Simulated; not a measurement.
# Simulated STM of Cr(110)-(rectangular two-atom cell)-Sn surface alloy, part 3 of 3

What would an STM show on Cr(110)-(rectangular two-atom cell)-Sn surface alloy at several biases?

Plane-wave DFT, PBE-D3(BJ), built-in PAW (the session's first sound run).

So far, work function, upper face (eV): step 2 (relaxing the slab) 4.06; step 3 (band densities for the images) 4.06.

### Step 4. Varying the input

Level of this step: plane-wave DFT, PBE-D3(BJ), built-in PAW; Tersoff-Hamann images.

A run with a changed input: it repeats the earlier run that gave the images with kpoints.mp_grid.grid from [16, 20, 1] to [4, 5, 1]; its output block differs too.

The input, input.yaml:

```yaml
crystal:
  lattice:
    - [4.0729350596, 0.0, 0.0]
    - [0.0, 2.88, 0.0]
    - [0.0, 0.0, 23.4094025895]
  atoms:
    - { symbol: Cr, position: [0.0, 0.0, 0.3631019616] }
    - { symbol: Cr, position: [0.5, 0.5, 0.3631019616] }
    - { symbol: Cr, position: [0.0, 0.5, 0.4500955327] }
    - { symbol: Cr, position: [0.5, 0.0, 0.4500955327] }
    - { symbol: Cr, position: [0.0, 0.0, 0.5342873079] }
    - { symbol: Cr, position: [0.5, 0.5, 0.5338846343] }
    - { symbol: Cr, position: [0.0, 0.5, 0.6108657492] }
    - { symbol: Sn, position: [0.5, 0.0, 0.6453897638] }
kpoints:
  mp_grid: { grid: [4, 5, 1] }
hamiltonian:
  xc: pbe
  dispersion: d3bj
scf:
  occupations: { method: fermi_dirac, width: 0.05 }
  convergence: { dr2_threshold: 1.0e-09 }
  n_extra_bands: 18
efield:
  axis: 3
  dipole_correction: true
  ramp_position: 0.97
  ramp_width: 0.06
output:
  band_densities: [{ e_range: [-0.5, 0] }, { e_range: [0, 0.5] }]
  write_potential: true
  write_density: true
  volumetric_format: npy
```

Run with:

```bash
> dft run input.yaml --threads 2 --pin off --max-ram 3072MiB --backend cpu --events-out ev --progress --plain --runs-dir out
```

Numbers of over 12 decimals in the logs are rounded to 6 here.

Output:

```text
[...]
Crystal: 8 atoms, lattice volume = 274.594 Å³
Basis set: ecut = 420 eV, 5383 PW (Γ)
Bands: 74, of which v1, the nominal top of the filled ones, is band 56 counted from 1 (55 counted from 0)
Symmetry: 4 space group operations
[...]
k-points: 9 of 20
[...]
SCF iter   1: F=—  HF=-29667.251988 eV  |F-HF|=—  |Δ(HF+E_count)|=         —  Δρ=1.77e-2  dr2=3.87e0  ethr=1.77e-3  p=0.041 e·Å  D=2.68e-2 V/Å  ΔV_dip=-0.63 eV  dr2_dipole=9.02e-1  V_vac-E_F(+/−)=3.83/4.46 eV  ⟨swp⟩=8.9  Hψ=2933  notcnv=0  defer=3
[...]
SCF iter  13: F=-29667.172658 eV  HF=-29667.172658 eV  |F-HF|=2.29e-10  |Δ(HF+E_count)|=   5.61e-9  Δρ=3.75e-7  dr2=4.81e-10  ethr=1.00e-12  p=0.052 e·Å  D=3.42e-2 V/Å  ΔV_dip=-0.80 eV  dr2_dipole=8.73e-11  V_vac-E_F(+/−)=4.02/4.82 eV  ⟨swp⟩=10.7  Hψ=1839  notcnv=0
SCF 1 converged in 13 iterations: F = -29667.172658 eV  dr2 = 4.81e-10
[...]
SCF converged after 13 iterations
Free energy (F): -29667.172658 eV
[...]
Internal energy: -29667.124160 eV  (E = F + TS)
E sigma→0 (E₀):  -29667.148409 eV
Entropy (-TS):   -0.048498 eV (-6.062 meV/atom)
Fermi energy:    4.132980 eV
Dipole field:    D = 0.034179 V/Å  (p = 0.051866 e·Å, saw-weighted, corrected)
Work function:   Φ+ = 4.0209 eV   Φ− = 4.8210 eV
[...]
--- Band table (eV; the first three rows and the last of 9) ---
  k-point 0: bands = [... 52 lower, 3.4783, 3.8124, 4.2278, 4.5828, 4.6719, 4.7097, 4.8939, 5.1079, ... 14 higher]
  k-point 1: bands = [... 52 lower, 3.2091, 3.5394, 3.9170, 4.0036, 4.4383, 4.5363, 4.8341, 5.0920, ... 14 higher]
  k-point 2: bands = [... 52 lower, 3.2076, 3.4136, 3.6942, 3.8763, 4.1850, 4.2872, 4.7438, 4.7573, ... 14 higher]
  k-point 8: bands = [... 52 lower, 3.5280, 3.8613, 4.0896, 4.3400, 4.5063, 4.9037, 5.1724, 5.1782, ... 14 higher]
--- Band densities, each state counted as filled ---
  window                                       electrons  max residual (eV)  cut levels
  e_range: [-0.5, 0]                            4.400000             2.2e-6           0
  e_range: [0, 0.5]                             5.600000             1.7e-4           0
```

Elapsed: 3.6 s, on 2 threads of AMD EPYC 9R45, shared host; peak memory 0.69 GiB; 7 s of CPU time.

| quantity | this run | earlier run | difference |
| --- | --- | --- | --- |
| work function, upper face (eV) | 4.021 | 4.062 | -0.041 |
| work function, lower face (eV) | 4.821 | 4.919 | -0.098 |
| dipole along the normal (e·Å) | 0.05187 | 0.05557 | -0.0037 |
| decay constant at -0.5 V (Å⁻¹) | 1.153 | 1.176 | -0.023 |
| corrugation at -0.5 V, setpoint from 3 Å (Å) | 0.2888 | 0.2447 | 0.044 |
| decay constant at +0.5 V (Å⁻¹) | 1.183 | 1.167 | 0.016 |
| corrugation at +0.5 V, setpoint from 3 Å (Å) | 0.1907 | 0.2646 | -0.074 |

What moves beyond 0.01 in its unit (for the dipole 0.5 % and 5e-5 e·Å, for corrugations under 0.1 Å a tenth of their size): dipole along the normal (-0.00371 e·Å), work function, lower face (-0.0979 eV), corrugation at +0.5 V, setpoint from 3 Å (-0.0739 Å), corrugation at -0.5 V, setpoint from 3 Å (+0.0441 Å) and work function, upper face (-0.0407 eV), among others.

The change shows in the results, which are not taken further.

### Step 5. A changed input

Another changed input: it repeats the earlier run that gave the images with kpoints.mp_grid.grid from [16, 20, 1] to [20, 25, 1] and scf.convergence.dr2_threshold from 1e-09 to 1e-06; its output block differs too.

input.yaml: that of step 4 with these lines changed.

```diff
@@ -15,3 +15,3 @@
 kpoints:
-  mp_grid: { grid: [4, 5, 1] }
+  mp_grid: { grid: [20, 25, 1] }
 hamiltonian:
@@ -21,3 +21,3 @@
   occupations: { method: fermi_dirac, width: 0.05 }
-  convergence: { dr2_threshold: 1.0e-09 }
+  convergence: { dr2_threshold: 1.0e-06 }
   n_extra_bands: 18
```

Output:

```text
[...]
Crystal: 8 atoms, lattice volume = 274.594 Å³
Basis set: ecut = 420 eV, 5383 PW (Γ)
Bands: 74, of which v1, the nominal top of the filled ones, is band 56 counted from 1 (55 counted from 0)
Symmetry: 4 space group operations
[...]
k-points: 143 of 500
[...]
SCF iter   1: F=—  HF=-29667.234665 eV  |F-HF|=—  |Δ(HF+E_count)|=         —  Δρ=2.00e-2  dr2=5.97e0  ethr=1.77e-3  p=0.041 e·Å  D=2.68e-2 V/Å  ΔV_dip=-0.63 eV  dr2_dipole=1.63e0  V_vac-E_F(+/−)=3.84/4.47 eV  ⟨swp⟩=8.7  Hψ=47168  notcnv=0  defer=44
[...]
SCF iter   9: F=-29667.141317 eV  HF=-29667.141317 eV  |F-HF|=2.81e-7  |Δ(HF+E_count)|=   1.28e-6  Δρ=1.54e-5  dr2=9.34e-7  ethr=8.93e-10  p=0.056 e·Å  D=3.66e-2 V/Å  ΔV_dip=-0.86 eV  dr2_dipole=2.35e-9  V_vac-E_F(+/−)=4.06/4.92 eV  ⟨swp⟩=10.1  Hψ=37709  notcnv=0
SCF 1 converged in 9 iterations: F = -29667.141317 eV  dr2 = 9.34e-7
[...]
SCF converged after 9 iterations
Free energy (F): -29667.141317 eV
[...]
Internal energy: -29667.061068 eV  (E = F + TS)
E sigma→0 (E₀):  -29667.101193 eV
Entropy (-TS):   -0.080249 eV (-10.031 meV/atom)
Fermi energy:    4.082341 eV
Dipole field:    D = 0.036635 V/Å  (p = 0.055593 e·Å, saw-weighted, corrected)
Work function:   Φ+ = 4.0599 eV   Φ− = 4.9175 eV
[...]
--- Band table (eV; the first three rows and the last of 143) ---
  k-point 0: bands = [... 52 lower, 3.4470, 3.7798, 4.1973, 4.5438, 4.6432, 4.6879, 4.8609, 5.0741, ... 14 higher]
  k-point 1: bands = [... 52 lower, 3.4131, 3.7899, 4.1643, 4.5104, 4.6116, 4.6913, 4.8889, 5.0801, ... 14 higher]
  k-point 2: bands = [... 52 lower, 3.3538, 3.8010, 4.0665, 4.4243, 4.5492, 4.6942, 4.9499, 5.1018, ... 14 higher]
  k-point 142: bands = [... 52 lower, 3.7035, 3.8973, 4.0004, 4.7947, 4.7970, 5.1157, 5.1760, 5.1861, ... 14 higher]
--- Band densities, each state counted as filled ---
  window                                       electrons  max residual (eV)  cut levels
  e_range: [-0.5, 0]                            4.984000             1.9e-4           0
  e_range: [0, 0.5]                             4.736000             4.9e-4           0
```

It took 58 s on 2 threads; peak memory 2.8 GiB; 1.9 min of CPU time.

Numbers from this step:

* energy at zero smearing: -29667.1012 eV
* work function, upper face: 4.060 eV
* work function, lower face: 4.918 eV
* dipole along the normal: 0.05559 e·Å
* decay constant at -0.5 V: 1.173 Å⁻¹
* step between the vacuum levels: -0.8576 eV

Tip height over the top atom over a1 and a2. Constant current at the density 1.394e-04 e/Å^3, sample bias -0.5 V.

Ten even steps from '0' (2.88 Å) to '9' (3.12 Å):
```
000123456778999999987765432100
000123456678899999887665432100
001123445678889998887654432110
011123345667788888776654332111
111223345566777777766554332211
112223344556667776665544332221
222223344555666666655544332222
222223344455555555555444332222
222233334444555555544443333222
222233334444555555544443333222
222233334444555555544443333222
222223344455555555555444332222
222223344555666666655544332222
112223344556667776665544332221
111223345566777777766554332211
011123345667788888776654332111
001123445678889998887654432110
000123456678899999887665432100
000123456778999999987765432100
000123456778999999987765432100
```
Columns: a1 from 0 to 0.967; rows upwards: a2 from 0 to 0.95.

Tip height over the top atom over a1 and a2. Constant current at the density 1.433e-04 e/Å^3, sample bias +0.5 V.

Values in Å, 12 rows by 16 columns, each cell a mean:
```
2.83 2.85 2.89 2.93 2.98 3.02 3.06 3.08 3.08 3.07 3.04 3.01 2.96 2.91 2.87 2.84
2.86 2.87 2.90 2.95 2.99 3.03 3.06 3.08 3.08 3.07 3.05 3.01 2.97 2.93 2.89 2.86
2.89 2.90 2.93 2.96 3.00 3.04 3.06 3.08 3.08 3.07 3.05 3.02 2.98 2.95 2.92 2.90
2.93 2.94 2.96 2.98 3.01 3.04 3.07 3.08 3.08 3.08 3.06 3.03 3.00 2.97 2.94 2.93
2.95 2.95 2.97 3.00 3.02 3.05 3.07 3.08 3.08 3.08 3.06 3.04 3.01 2.98 2.96 2.95
2.96 2.96 2.98 3.00 3.03 3.05 3.07 3.08 3.09 3.08 3.06 3.04 3.01 2.99 2.97 2.96
2.95 2.96 2.98 3.00 3.02 3.05 3.07 3.08 3.09 3.08 3.06 3.04 3.01 2.99 2.97 2.95
2.93 2.94 2.96 2.99 3.02 3.05 3.07 3.08 3.08 3.08 3.06 3.03 3.00 2.98 2.95 2.94
2.91 2.92 2.94 2.97 3.01 3.04 3.06 3.08 3.08 3.07 3.05 3.02 2.99 2.96 2.93 2.91
2.87 2.88 2.91 2.95 2.99 3.03 3.06 3.08 3.08 3.07 3.05 3.01 2.97 2.93 2.90 2.88
2.84 2.86 2.89 2.94 2.98 3.03 3.06 3.08 3.08 3.07 3.05 3.01 2.96 2.91 2.87 2.85
2.83 2.84 2.88 2.93 2.98 3.02 3.06 3.08 3.08 3.07 3.04 3.00 2.96 2.91 2.86 2.83
```
Columns: a1 from 0 to 0.967; rows upwards: a2 from 0 to 0.95.

| quantity | this run | earlier run | difference |
| --- | --- | --- | --- |
| work function, upper face (eV) | 4.060 | 4.062 | -0.0017 |
| work function, lower face (eV) | 4.918 | 4.919 | -0.0014 |
| dipole along the normal (e·Å) | 0.05559 | 0.05557 | 1.9e-5 |
| decay constant at -0.5 V (Å⁻¹) | 1.173 | 1.176 | -0.0025 |
| corrugation at -0.5 V, setpoint from 3 Å (Å) | 0.2372 | 0.2447 | -0.0076 |
| decay constant at +0.5 V (Å⁻¹) | 1.167 | 1.167 | -7.0e-4 |
| corrugation at +0.5 V, setpoint from 3 Å (Å) | 0.2635 | 0.2646 | -0.0011 |

Nothing in the table moves by 0.01 in its unit (for the dipole 0.5 % and 5e-5 e·Å). The run took 9 SCF cycles against 13.

### Step 6. What came out

```yaml
work_function: 4.06 eV
filled_states_sample_bias_minus_0p1_v_setpoint_the_mean_density_at_3_a: corrugation 0.29 Å, highest over Sn
filled_states_sample_bias_minus_0p1_v_setpoint_the_mean_density_at_4p5_a: corrugation 0.091 Å, highest 1.4 Å off the nearest upper atom (Sn)
filled_states_sample_bias_minus_0p5_v_setpoint_the_mean_density_at_3_a: corrugation 0.24 Å, highest over Sn
filled_states_sample_bias_minus_0p5_v_setpoint_the_mean_density_at_4p5_a: corrugation 0.054 Å, highest over Sn
filled_states_sample_bias_minus_1_v_setpoint_the_mean_density_at_3_a: corrugation 0.24 Å, highest over Sn
filled_states_sample_bias_minus_1_v_setpoint_the_mean_density_at_4p5_a: corrugation 0.055 Å, highest over Sn
empty_states_sample_bias_plus_0p1_v_setpoint_the_mean_density_at_3_a: corrugation 0.25 Å, highest over Sn
empty_states_sample_bias_plus_0p1_v_setpoint_the_mean_density_at_4p5_a: corrugation 0.094 Å, highest 0.9 Å off the nearest upper atom (Sn)
empty_states_sample_bias_plus_0p5_v_setpoint_the_mean_density_at_3_a: corrugation 0.26 Å, highest 1.4 Å off the nearest upper atom (Sn)
empty_states_sample_bias_plus_0p5_v_setpoint_the_mean_density_at_4p5_a: corrugation 0.14 Å, highest 1.4 Å off the nearest upper atom (Sn)
empty_states_sample_bias_plus_1_v_setpoint_the_mean_density_at_3_a: corrugation 0.40 Å, highest over Sn
empty_states_sample_bias_plus_1_v_setpoint_the_mean_density_at_4p5_a: corrugation 0.22 Å, highest over Sn
```

**Reading.** The bright spots lie over Sn or, by bias and height, over a site between the upper atoms in the filled states and over Sn or, by bias and height, over a point to the side of Sn or, by bias and height, over a site between the upper atoms in the empty states, with corrugations from 0.054 to 0.40 Å. Between 3 and 5 Å the density falls as exp(−2κz) with κ from 1.15 to 1.20 Å⁻¹, so the current drops by a factor of 10.0 to 11 per ångström. Windows of 0.1 eV or less hold few states of the mesh, so their images are sensitive to sampling. The Tersoff-Hamann model takes an s-wave tip and leaves out forces between tip and sample. The in-plane cell was held at the value typed in, not relaxed. The main runs have no spin polarisation; a magnetic state could lie lower and would change these results. Spin-orbit coupling is left out, which matters for the bands of elements this heavy.

[Logs are printed without paths, hosts, clocks, repeated set-up lines and the standing remarks that a program may print on its own settings, such as how far it seeks lower states.]

[Hosts, paths, dates, database ids (printed as entryN), source tags and the programs' standing remarks are cut or masked in the printed files.]
